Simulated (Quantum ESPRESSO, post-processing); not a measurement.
# Cl-SiSi-Cl chair, 1 layer, stepped through biaxial strain, part 2 of 2

What law, if any, do the results for Cl-SiSi-Cl chair, 1 layer follow against biaxial strain?

Quantum ESPRESSO 7.5; plane-wave DFT, PBE, GBRV ultrasoft pseudopotentials.

So far. Step 7 (Relaxing the ions, -3 %): The relaxation lowers the energy by 2 meV an atom. Step 9 (Relaxation with pw.x, 3 %): The relaxation lowers the energy by 1 meV an atom.

**10. SCF with pw.x, 3 %**

The input, m7.scf.in:

```
&control
  prefix = 'm7.scf'
  outdir = './out'
  pseudo_dir = './pseudo'
  calculation = 'scf'
  tprnfor = .true.
/
&system
  ibrav = 0
  nat = 4
  ntyp = 2
  ecutwfc = 40
  ecutrho = 200
  occupations = 'smearing'
  smearing = 'fd'
  degauss = 0.002
  nbnd = 15
/
&electrons
  conv_thr = 1e-09
  mixing_beta = 0.4
  electron_maxstep = 120
  mixing_mode = 'plain'
/
ATOMIC_SPECIES
  Cl  35.4500  cl_pbe_v1.4.uspp.F.UPF
  Si  28.0850  si_pbe_v1.uspp.F.UPF
CELL_PARAMETERS angstrom
  4.06195617825000 0.00000000000000 0.00000000000000
  -2.03097808964000 3.51775723973000 0.00000000000000
  0.00000000000000 0.00000000000000 20.00000000000000
ATOMIC_POSITIONS crystal
  Cl  0.666666666700 0.333333333300 0.378599632100
  Si  0.666666666700 0.333333333300 0.482810905700
  Si  0.333333333300 0.666666666700 0.517189094300
  Cl  0.333333333300 0.666666666700 0.621400367900
K_POINTS automatic
  12 12 1 0 0 0
```

Launch:

```sh
$ OMP_NUM_THREADS=1 mpirun -n 4 pw.x -nk 4 -in m7.scf.in > m7.scf.out
```

Elapsed: 21 s, on 4 MPI ranks of Intel Xeon Platinum 8488C (Sapphire Rapids), shared host; peak memory 0.53 GiB.

Read from the output:

```
free energy                          : -1169.6937 eV
valence top, on the run's zero       : -2.814 eV
conduction bottom, on the run's zero : -1.684 eV
gap by band count                    : 1.130 eV
```

**11. Relaxing the ions, 4 %**

The input, m8.relax.in:

```
&control
  prefix = 'm8.relax'
  outdir = './out'
  pseudo_dir = './pseudo'
  nstep = 40
  forc_conv_thr = 0.0003
  calculation = 'relax'
  tstress = .true.
/
&system
  ibrav = 0
  nat = 4
  ntyp = 2
  ecutwfc = 50
  ecutrho = 250
  occupations = 'smearing'
  smearing = 'fd'
  degauss = 0.002
/
&electrons
  conv_thr = 1e-09
  mixing_beta = 0.4
  electron_maxstep = 120
  mixing_mode = 'plain'
/
&ions
/
ATOMIC_SPECIES
  Cl  35.4500  cl_pbe_v1.4.uspp.F.UPF
  Si  28.0850  si_pbe_v1.uspp.F.UPF
CELL_PARAMETERS angstrom
  4.10139264600000 0.00000000000000 0.00000000000000
  -2.05069632352000 3.55191022264000 0.00000000000000
  0.00000000000000 0.00000000000000 20.00000000000000
ATOMIC_POSITIONS crystal
  Cl  0.666666666700 0.333333333300 0.377944611900
  Si  0.666666666700 0.333333333300 0.481954153400
  Si  0.333333333300 0.666666666700 0.518045846600
  Cl  0.333333333300 0.666666666700 0.622055388100
K_POINTS automatic
  12 12 1 0 0 0
```

Launch:

```sh
$ OMP_NUM_THREADS=1 mpirun -n 4 pw.x -nk 4 -in m8.relax.in > m8.relax.out
```

Run time: 2.9 min. Hardware: 4 MPI ranks; peak memory 0.95 GiB; 12 min of CPU time.

Relaxation path:

| step | energy less that of the first step (eV) | largest force (eV/Å) |
| --- | --- | --- |
| 1 | 0.0000 | 0.3241 |
| 2 | -0.0032 | 0.1528 |
| 3 | -0.0050 | 0.1298 |
| 4 | -0.0060 | 0.1099 |
| 5 | -0.0068 | 0.0438 |
| 6 | -0.0069 | 0.0133 |
| 7 | -0.0069 | 0.0010 |

The atoms that moved most (Å):

| atom | dx | dy | dz | length |
| --- | --- | --- | --- | --- |
| Si2 | 0.000 | 0.000 | 0.022 | 0.022 |
| Si3 | 0.000 | 0.000 | -0.022 | 0.022 |
| Cl4 | 0.000 | 0.000 | -0.017 | 0.017 |
| Cl1 | 0.000 | 0.000 | 0.017 | 0.017 |

The relaxed structure:

```cif
data_structure
_symmetry_space_group_name_H-M 'P 1'
_symmetry_Int_Tables_number 1
_cell_length_a 4.1014
_cell_length_b 4.1014
_cell_length_c 20.0000
_cell_angle_alpha 90.000
_cell_angle_beta 90.000
_cell_angle_gamma 120.000
_cell_volume 291.36
loop_
_atom_site_label
_atom_site_type_symbol
_atom_site_fract_x
_atom_site_fract_y
_atom_site_fract_z
_atom_site_occupancy
Cl1 Cl 0.66667 0.33333 0.37879 1
Si2 Si 0.66667 0.33333 0.48305 1
Si3 Si 0.33333 0.66667 0.51695 1
Cl4 Cl 0.33333 0.66667 0.62121 1
```

The relaxation lowers the energy by 2 meV an atom.

Read from the output:

```
free energy  : -1169.6597 eV
Fermi energy : -2.35 eV
```

**12. SCF with pw.x, 4 %**

The input, m8.scf.in:

```
&control
  prefix = 'm8.scf'
  outdir = './out'
  pseudo_dir = './pseudo'
  calculation = 'scf'
  tprnfor = .true.
/
&system
  ibrav = 0
  nat = 4
  ntyp = 2
  ecutwfc = 40
  ecutrho = 200
  occupations = 'smearing'
  smearing = 'fd'
  degauss = 0.002
  nbnd = 15
/
&electrons
  conv_thr = 1e-09
  mixing_beta = 0.4
  electron_maxstep = 120
  mixing_mode = 'plain'
/
ATOMIC_SPECIES
  Cl  35.4500  cl_pbe_v1.4.uspp.F.UPF
  Si  28.0850  si_pbe_v1.uspp.F.UPF
CELL_PARAMETERS angstrom
  4.10139264600000 0.00000000000000 0.00000000000000
  -2.05069632352000 3.55191022264000 0.00000000000000
  0.00000000000000 0.00000000000000 20.00000000000000
ATOMIC_POSITIONS crystal
  Cl  0.666666666700 0.333333333300 0.378787430700
  Si  0.666666666700 0.333333333300 0.483052046100
  Si  0.333333333300 0.666666666700 0.516947953900
  Cl  0.333333333300 0.666666666700 0.621212569300
K_POINTS automatic
  12 12 1 0 0 0
```

Launch:

```sh
$ OMP_NUM_THREADS=1 mpirun -n 4 pw.x -nk 4 -in m8.scf.in > m8.scf.out
```

Elapsed: 27 s, on 4 MPI ranks; peak memory 0.69 GiB.

Read from the output:

- free energy: -1169.6580 eV
- Fermi energy: -2.350 eV
- valence top, on the run's zero: -2.895 eV
- conduction bottom, on the run's zero: -1.850 eV
- gap by band count: 1.046 eV

**13. The series side by side**

The series in one table, energies over the lowest:

| biaxial strain | energy (eV) | gap along the path (eV) | upper vacuum level over the valence top of the mesh (eV) | lower vacuum level over that top (eV) |
| --- | --- | --- | --- | --- |
| -4 % | 0.1044 | 1.153 | 5.55 | 5.55 |
| -3 % | 0.0575 | 1.222 | 5.648 | 5.648 |
| -2 % | 0.0251 | 1.266 | 5.731 | 5.731 |
| -1 % | 0.0062 | 1.286 | 5.806 | 5.806 |
| 0 % | 0.0000 | 1.28 | 5.872 | 5.872 |
| 1 % | 0.0056 | 1.25 | 5.926 | 5.926 |
| 2 % | 0.0221 | 1.199 | 5.972 | 5.972 |
| 3 % | 0.0486 | 1.13 | 6.007 | 6.007 |
| 4 % | 0.0843 | 1.046 | 6.036 | 6.036 |

**14. The arithmetic**

A parabola through the energies within ±2 % has E = 58.98 eV × ε² -0.067 eV × ε; for the curvature, over A = 13.469 Å² this is 58.98 × 1/13.469 × 16.02 = 70 N/m.

**15. What came out**

```json
{"C11 + C12": "70 N/m", "gap along the path, at -4 % and at 4 %": "1.15, 1.05 eV", "upper vacuum level over the valence top of the mesh, at -4 % and at 4 %": "5.55, 6.04 eV", "lower vacuum level over that top, at -4 % and at 4 %": "5.55, 6.04 eV"}
```

In words: The series holds 9 members; C11 + C12: 70 N/m (PBE, GBRV ultrasoft). The energy is lowest near zero strain. From -4 % to 4 % the gap along the path goes from 1.15 to 1.05 eV by way of 1.29 at -1 %. From -4 % to 4 % the upper vacuum level over the valence top of the mesh rises from 5.55 to 6.04 eV. From -4 % to 4 % the lower vacuum level over that top rises from 5.55 to 6.04 eV. Semilocal gaps are too small; the 1×1 cell can't ripple over many cells under compression as a free sheet would. No spin-orbit coupling.

[Logs are printed without paths, hosts, clocks, repeated set-up lines and the standing remarks that a program may print on its own settings, such as how far it seeks lower states.]

[Hosts, paths, dates, database ids (printed as entryN), source tags and the programs' standing remarks are cut or masked in the printed files.]

[Maps of the electrostatic potential energy from the unnamed code leave out the sawtooth potential of an applied field or a dipole correction, so their vacuum need not be flat; planar profiles and work functions include it.]
